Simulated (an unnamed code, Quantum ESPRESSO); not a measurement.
# Evanescent states of KZnF3, cubic perovskite type, lattice constant set to 3.946 Å, part 2 of 4

Wanted: the complex band structure of KZnF3, cubic perovskite type, lattice constant set to 3.946 Å, as for a tunnel barrier.

Quantum ESPRESSO 7.5; plane-wave DFT, LDA, GBRV ultrasoft pseudopotentials; cross-check by the unnamed code with PAW datasets.

So far. Step 2 (Ground state): The run needed 9 iterations to bring the estimated error under 1e-09 Ry.

## 3. Complex bands with pwcond.x

Level of this step: complex band structure by pwcond; plane-wave DFT, LDA, GBRV ultrasoft pseudopotentials (Quantum ESPRESSO).

ikind = 0 solves one period of the crystal for all kz, real and complex, at each energy and k across. ewind and epsproj trim the two-dimensional plane-wave basis; nz1 sets the subslabs.

cbs.in reads:

```
&inputcond
  outdir = './out'
  prefixl = 'scf'
  band_file = 'cbs'
  ikind = 0
  ewind = 4.0
  epsproj = 1e-05
  nz1 = 7
  energy0 = 7.44
  denergy = -0.24
/
4
  0.00000000 0.00000000 1.00000000
  0.50000000 0.00000000 1.00000000
  0.50000000 0.50000000 1.00000000
  0.25000000 0.00000000 1.00000000
40
```

Run with:

```bash
$ OMP_NUM_THREADS=1 mpirun -n 2 pwcond.x -in cbs.in > cbs.out
```

Log:

```text
[banner, memory and clock lines left out]
Program PWCOND v.7.5 starts

          URL

     ./out/scf.save/

     IMPORTANT: XC functional enforced from input :
     Exchange-correlation= PZ
                           (   1   1   0   0   0   0   0)
     Any further DFT definition will be discarded
     Please, verify this is what you really want

     Reading collected, re-writing distributed wavefunctions

===== INPUT FILE containing the left lead =====

     GEOMETRY:

     lattice parameter (alat)  =       7.4569  a.u.
     the volume                =     414.6368 (a.u.)^3
     the cross section         =      55.6048 (a.u.)^2
     l of the unit cell        =       1.0000 (alat)
     number of atoms/cell      =            5
     number of atomic types    =            3

     crystal axes: (cart. coord. in units of alat)
               a(1) = (  1.0000  0.0000  0.0000 )
               a(2) = (  0.0000  1.0000  0.0000 )
               a(3) = (  0.0000  0.0000  1.0000 )

   Cartesian axes

     site n.     atom                  positions (alat units)
          1        K      tau(  1)=(  0.0000  0.0000  1.0000  )
          2        F      tau(  2)=(  0.5000  0.5000  1.0000  )
          3        Zn     tau(  3)=(  0.5000  0.5000  0.5000  )
          4        F      tau(  4)=(  0.5000  0.0000  0.5000  )
          5        F      tau(  5)=(  0.0000  0.5000  0.5000  )

     nr1s                      =           32
     nr2s                      =           32
     nr3s                      =           32
     nr1sx                     =           32
     nr2sx                     =           32
     nr3sx                     =           32
     nr1                       =           36
     nr2                       =           36
     nr3                       =           36
     nr1x                      =           36
     nr2x                      =           36
     nr3x                      =           36

 _______________________________
  Radii of nonlocal spheres:

     type       ibeta     ang. mom.          radius (alat units)
       K          1         0                    0.2716
       K          2         0                    0.2716
       K          3         1                    0.2716
       K          4         1                    0.2716
       K          5         2                    0.2716
       K          6         2                    0.2716
       F          1         0                    0.1893
       F          2         0                    0.1893
       F          3         1                    0.1893
       F          4         1                    0.1893
       Zn         1         0                    0.2441
       Zn         2         0                    0.2441
       Zn         3         1                    0.2441
       Zn         4         1                    0.2441
       Zn         5         2                    0.2441
       Zn         6         2                    0.2441
----- General information -----

----- Complex band structure calculation -----

     nrx                       =           32
     nry                       =           32
     nz1                       =            7

     energy0               =         7.4E+00
     denergy               =        -2.4E-01
     nenergy               =         40
     ecut2d                =         4.0E+01
     ewind                 =         4.0E+00
     epsproj               =         1.0E-05

     number of k_|| points=    4
                       cryst. coord.
        k(    1) = (   0.0000000   0.0000000), wk =   0.2500000
        k(    2) = (   0.5000000   0.0000000), wk =   0.2500000
        k(    3) = (   0.5000000   0.5000000), wk =   0.2500000
        k(    4) = (   0.2500000   0.0000000), wk =   0.2500000
----- Information about left lead -----

     nocros                   =           26
     noins                    =           34
     norb                     =           86
     norbf                    =           86
     nrz                      =           32

      iorb      type   ibeta   ang. mom.   m       position (alat)
        1        1       1        0        1   taunew(   1)=(  0.0000  0.0000  0.0000)
        2        1       2        0        1   taunew(   2)=(  0.0000  0.0000  0.0000)
        3        1       3        1        1   taunew(   3)=(  0.0000  0.0000  0.0000)
        4        1       3        1        2   taunew(   4)=(  0.0000  0.0000  0.0000)
        5        1       3        1        3   taunew(   5)=(  0.0000  0.0000  0.0000)
        6        1       4        1        1   taunew(   6)=(  0.0000  0.0000  0.0000)
        7        1       4        1        2   taunew(   7)=(  0.0000  0.0000  0.0000)
        8        1       4        1        3   taunew(   8)=(  0.0000  0.0000  0.0000)
        9        1       5        2        1   taunew(   9)=(  0.0000  0.0000  0.0000)
       10        1       5        2        2   taunew(  10)=(  0.0000  0.0000  0.0000)
       11        1       5        2        3   taunew(  11)=(  0.0000  0.0000  0.0000)
       12        1       5        2        4   taunew(  12)=(  0.0000  0.0000  0.0000)
       13        1       5        2        5   taunew(  13)=(  0.0000  0.0000  0.0000)
       14        1       6        2        1   taunew(  14)=(  0.0000  0.0000  0.0000)
       15        1       6        2        2   taunew(  15)=(  0.0000  0.0000  0.0000)
       16        1       6        2        3   taunew(  16)=(  0.0000  0.0000  0.0000)
       17        1       6        2        4   taunew(  17)=(  0.0000  0.0000  0.0000)
       18        1       6        2        5   taunew(  18)=(  0.0000  0.0000  0.0000)
       19        2       1        0        1   taunew(  19)=(  0.5000  0.5000  0.0000)
       20        2       2        0        1   taunew(  20)=(  0.5000  0.5000  0.0000)
       21        2       3        1        1   taunew(  21)=(  0.5000  0.5000  0.0000)
       22        2       3        1        2   taunew(  22)=(  0.5000  0.5000  0.0000)
       23        2       3        1        3   taunew(  23)=(  0.5000  0.5000  0.0000)
       24        2       4        1        1   taunew(  24)=(  0.5000  0.5000  0.0000)
       25        2       4        1        2   taunew(  25)=(  0.5000  0.5000  0.0000)
       26        2       4        1        3   taunew(  26)=(  0.5000  0.5000  0.0000)
       27        3       1        0        1   taunew(  27)=(  0.5000  0.5000  0.5000)
       28        3       2        0        1   taunew(  28)=(  0.5000  0.5000  0.5000)
       29        3       3        1        1   taunew(  29)=(  0.5000  0.5000  0.5000)
       30        3       3        1        2   taunew(  30)=(  0.5000  0.5000  0.5000)
       31        3       3        1        3   taunew(  31)=(  0.5000  0.5000  0.5000)
       32        3       4        1        1   taunew(  32)=(  0.5000  0.5000  0.5000)
       33        3       4        1        2   taunew(  33)=(  0.5000  0.5000  0.5000)
       34        3       4        1        3   taunew(  34)=(  0.5000  0.5000  0.5000)
       35        3       5        2        1   taunew(  35)=(  0.5000  0.5000  0.5000)
       36        3       5        2        2   taunew(  36)=(  0.5000  0.5000  0.5000)
       37        3       5        2        3   taunew(  37)=(  0.5000  0.5000  0.5000)
       38        3       5        2        4   taunew(  38)=(  0.5000  0.5000  0.5000)
       39        3       5        2        5   taunew(  39)=(  0.5000  0.5000  0.5000)
       40        3       6        2        1   taunew(  40)=(  0.5000  0.5000  0.5000)
       41        3       6        2        2   taunew(  41)=(  0.5000  0.5000  0.5000)
       42        3       6        2        3   taunew(  42)=(  0.5000  0.5000  0.5000)
       43        3       6        2        4   taunew(  43)=(  0.5000  0.5000  0.5000)
       44        3       6        2        5   taunew(  44)=(  0.5000  0.5000  0.5000)
       45        2       1        0        1   taunew(  45)=(  0.5000  0.0000  0.5000)
       46        2       2        0        1   taunew(  46)=(  0.5000  0.0000  0.5000)
       47        2       3        1        1   taunew(  47)=(  0.5000  0.0000  0.5000)
       48        2       3        1        2   taunew(  48)=(  0.5000  0.0000  0.5000)
       49        2       3        1        3   taunew(  49)=(  0.5000  0.0000  0.5000)
       50        2       4        1        1   taunew(  50)=(  0.5000  0.0000  0.5000)
       51        2       4        1        2   taunew(  51)=(  0.5000  0.0000  0.5000)
       52        2       4        1        3   taunew(  52)=(  0.5000  0.0000  0.5000)
       53        2       1        0        1   taunew(  53)=(  0.0000  0.5000  0.5000)
       54        2       2        0        1   taunew(  54)=(  0.0000  0.5000  0.5000)
       55        2       3        1        1   taunew(  55)=(  0.0000  0.5000  0.5000)
       56        2       3        1        2   taunew(  56)=(  0.0000  0.5000  0.5000)
       57        2       3        1        3   taunew(  57)=(  0.0000  0.5000  0.5000)
       58        2       4        1        1   taunew(  58)=(  0.0000  0.5000  0.5000)
       59        2       4        1        2   taunew(  59)=(  0.0000  0.5000  0.5000)
       60        2       4        1        3   taunew(  60)=(  0.0000  0.5000  0.5000)
       61        1       1        0        1   taunew(  61)=(  0.0000  0.0000  1.0000)
       62        1       2        0        1   taunew(  62)=(  0.0000  0.0000  1.0000)
       63        1       3        1        1   taunew(  63)=(  0.0000  0.0000  1.0000)
       64        1       3        1        2   taunew(  64)=(  0.0000  0.0000  1.0000)
       65        1       3        1        3   taunew(  65)=(  0.0000  0.0000  1.0000)
       66        1       4        1        1   taunew(  66)=(  0.0000  0.0000  1.0000)
       67        1       4        1        2   taunew(  67)=(  0.0000  0.0000  1.0000)
       68        1       4        1        3   taunew(  68)=(  0.0000  0.0000  1.0000)
       69        1       5        2        1   taunew(  69)=(  0.0000  0.0000  1.0000)
       70        1       5        2        2   taunew(  70)=(  0.0000  0.0000  1.0000)
       71        1       5        2        3   taunew(  71)=(  0.0000  0.0000  1.0000)
       72        1       5        2        4   taunew(  72)=(  0.0000  0.0000  1.0000)
       73        1       5        2        5   taunew(  73)=(  0.0000  0.0000  1.0000)
       74        1       6        2        1   taunew(  74)=(  0.0000  0.0000  1.0000)
       75        1       6        2        2   taunew(  75)=(  0.0000  0.0000  1.0000)
       76        1       6        2        3   taunew(  76)=(  0.0000  0.0000  1.0000)
       77        1       6        2        4   taunew(  77)=(  0.0000  0.0000  1.0000)
       78        1       6        2        5   taunew(  78)=(  0.0000  0.0000  1.0000)
       79        2       1        0        1   taunew(  79)=(  0.5000  0.5000  1.0000)
       80        2       2        0        1   taunew(  80)=(  0.5000  0.5000  1.0000)
       81        2       3        1        1   taunew(  81)=(  0.5000  0.5000  1.0000)
       82        2       3        1        2   taunew(  82)=(  0.5000  0.5000  1.0000)
       83        2       3        1        3   taunew(  83)=(  0.5000  0.5000  1.0000)
       84        2       4        1        1   taunew(  84)=(  0.5000  0.5000  1.0000)
       85        2       4        1        2   taunew(  85)=(  0.5000  0.5000  1.0000)
       86        2       4        1        3   taunew(  86)=(  0.5000  0.5000  1.0000)
 ngper, shell number =          177          27
 ngper, n2d =          177         121
---  E-Ef =    7.4400000  k =    0.0000000   0.0000000
---  ie =          1  ik =          1
 Nchannels of the left tip =            0
 Right moving states:
   k1(2pi/a)   k2(2pi/a)   E-Ef (eV)
 Left moving states:
   k1(2pi/a)   k2(2pi/a)   E-Ef (eV)

---  E-Ef =    7.2000000  k =    0.0000000   0.0000000
---  ie =          2  ik =          1
 Nchannels of the left tip =            0
 Right moving states:
   k1(2pi/a)   k2(2pi/a)   E-Ef (eV)
 Left moving states:
   k1(2pi/a)   k2(2pi/a)   E-Ef (eV)
[... further energies and points left out ...]
---  E-Ef =   -1.6800000  k =    0.2500000   0.0000000
---  ie =         39  ik =          4
 Nchannels of the left tip =            1
 Right moving states:
   k1(2pi/a)   k2(2pi/a)   E-Ef (eV)
   0.1133276  -0.0000000  -1.6800000
 Left moving states:
   k1(2pi/a)   k2(2pi/a)   E-Ef (eV)
  -0.1133276  -0.0000000  -1.6800000

---  E-Ef =   -1.9200000  k =    0.2500000   0.0000000
---  ie =         40  ik =          4
 Nchannels of the left tip =            1
 Right moving states:
   k1(2pi/a)   k2(2pi/a)   E-Ef (eV)
   0.0424506  -0.0000000  -1.9200000
 Left moving states:
   k1(2pi/a)   k2(2pi/a)   E-Ef (eV)
  -0.0424507  -0.0000000  -1.9200000

Note: The following floating-point exceptions are signalling: IEEE_UNDERFLOW_FLAG IEEE_DENORMAL
Note: The following floating-point exceptions are signalling: IEEE_UNDERFLOW_FLAG IEEE_DENORMAL
```

This step gave:

```
peak of the smallest κ at the zone centre : 0.516 Å⁻¹
energy of the peak at the zone centre     : -0.24 eV
peak of the smallest κ at (1/2, 0)        : 0.845 Å⁻¹
peak of the smallest κ at (1/4, 0)        : 0.797 Å⁻¹
```

K across = (0, 0) in the cell's reciprocal vectors; values within 0.0025 1/Å of each other count once, columns are sorted by size at each energy, a dash where no further value was kept. Im kz of the slowest decaying states against energy, zero at the highest filled level of the SCF mesh:

```
energy (eV)  decay 1 (Å⁻¹)  decay 2 (Å⁻¹)  decay 3 (Å⁻¹)
      -1.92          0.233          0.384          0.569
      -1.68          0.084          0.431          0.464
      -1.20           0.47          0.484          0.682
      -0.96          0.499          0.573          0.733
      -0.72          0.508          0.665          0.754
      -0.24          0.516          0.785          0.837
       0.00          0.515          0.796          0.926
       0.24          0.512          0.804          0.966
       0.72          0.497          0.815          0.969
       0.96          0.487          0.818          0.953
       1.20          0.474           0.82          0.937
       1.68          0.443          0.819          0.903
       1.92          0.423          0.817          0.886
       2.16          0.401          0.814           0.87
       2.64          0.348          0.804          0.837
       2.88          0.315          0.798           0.82
       3.36          0.227          0.782          0.787
       3.60          0.161           0.77          0.773
       3.84          0.752          0.762          0.946
       4.32          0.716          0.738          0.911
       4.56          0.697          0.724          0.893
       4.80          0.677           0.71          0.875
       5.28          0.635          0.675          0.837
       5.52          0.612          0.656          0.818
       5.76          0.588          0.635          0.798
       6.24          0.535          0.585          0.754
       6.48          0.505          0.557          0.731
       6.72          0.473          0.524          0.707
       7.20          0.106          0.397          0.444
       7.44           0.12           0.35          0.393
```

K across = (0, 0) in the cell's reciprocal vectors. The Re kz of states that move upwards, channel 1 by energy, zero at the highest filled level of the SCF mesh:

```
energy (eV)  Re kz of states that move upwards, channel 1 (Å⁻¹)
      -1.92                                               0.458
      -1.68                                                   -
      -1.20                                                   -
      -0.96                                                   -
      -0.72                                                   -
      -0.24                                                   -
       0.00                                                   -
       0.24                                                   -
       0.72                                                   -
       0.96                                                   -
       1.20                                                   -
       1.68                                                   -
       1.92                                                   -
       2.16                                                   -
       2.64                                                   -
       2.88                                                   -
       3.36                                                   -
       3.60                                                   -
       3.84                                              0.0377
       4.32                                               0.245
       4.56                                               0.303
       4.80                                               0.354
       5.28                                               0.446
       5.52                                               0.489
       5.76                                               0.531
       6.24                                               0.618
       6.48                                               0.667
       6.72                                               0.728
       7.20                                                   -
       7.44                                                   -
```

K across = (1/2, 0) in the cell's reciprocal vectors; values within 0.0025 1/Å of each other count once, columns are sorted by size at each energy, a dash where no further value was kept. Table of Im kz of the slowest decaying states by energy, zero at the highest filled level of the SCF mesh:

```
energy (eV)  decay 1 (Å⁻¹)  decay 2 (Å⁻¹)  decay 3 (Å⁻¹)
      -1.92          0.145          0.333          0.345
      -1.68          0.289          0.529          0.596
      -1.20          0.479          0.722          0.768
      -0.96          0.538          0.789          0.813
      -0.72          0.586          0.845          0.875
      -0.24          0.664          0.888          0.928
       0.00          0.696          0.901          0.948
       0.24          0.216          0.724           0.91
       0.72          0.372          0.771           0.92
       0.96          0.428          0.792          0.921
       1.20          0.477           0.81           0.92
       1.68          0.565          0.842          0.914
       1.92          0.606          0.856          0.908
       2.16          0.646          0.869          0.901
       2.64           0.73          0.882           0.89
       2.88          0.776          0.871          0.899
       3.36          0.845          0.886          0.914
       3.60          0.831           0.92          0.961
       3.84          0.815          0.926           1.03
       4.32          0.779          0.931          0.934
       4.56           0.76          0.869          0.938
       4.80          0.739          0.804           0.94
       5.28          0.677          0.694          0.915
       5.52          0.614          0.669          0.891
       5.76          0.549          0.643          0.867
       6.24          0.404          0.584          0.814
       6.48          0.311           0.55          0.785
       6.72          0.178          0.513          0.755
       7.20          0.426          0.688          0.886
       7.44          0.371           0.65          0.859
```

K across = (1/2, 1/2) in the cell's reciprocal vectors; values within 0.0025 1/Å of each other count once, columns are sorted by size at each energy, a dash where no further value was kept. Table of Im kz of the slowest decaying states by energy, zero at the highest filled level of the SCF mesh:

```
energy (eV)  decay 1 (Å⁻¹)  decay 2 (Å⁻¹)  decay 3 (Å⁻¹)
      -1.92          0.405          0.633           1.42
      -1.44          0.358          0.628          0.954
      -0.96          0.486          0.732           1.07
      -0.48          0.566          0.801           1.14
      -0.24          0.596          0.828           1.16
       0.00          0.622          0.785          0.853
       0.24          0.177          0.644          0.875
       0.72          0.301          0.679          0.913
       1.20          0.381          0.703          0.946
       1.68          0.441           0.72          0.973
       2.16           0.49          0.729          0.997
       2.64           0.53          0.732           1.02
       2.88          0.547          0.731           1.02
       3.36          0.578          0.724           1.04
       3.84          0.604          0.712           1.05
       4.32          0.624          0.694           1.05
       4.80           0.64          0.669           1.04
       5.28          0.637          0.649          0.979
       5.76          0.597          0.651          0.922
       6.00          0.574          0.649          0.892
       6.48          0.518          0.636          0.832
       6.96          0.448          0.606          0.769
       7.44          0.352          0.548          0.702
```

[end of part 2 of 4]

[Logs are printed without paths, hosts, clocks, repeated set-up lines and the standing remarks that a program may print on its own settings, such as how far it seeks lower states.]

[Hosts, paths, dates, database ids (printed as entryN), source tags and the programs' standing remarks are cut or masked in the printed files.]

[Maps of the electrostatic potential energy from the unnamed code leave out the sawtooth potential of an applied field or a dipole correction, so their vacuum need not be flat; planar profiles and work functions include it.]
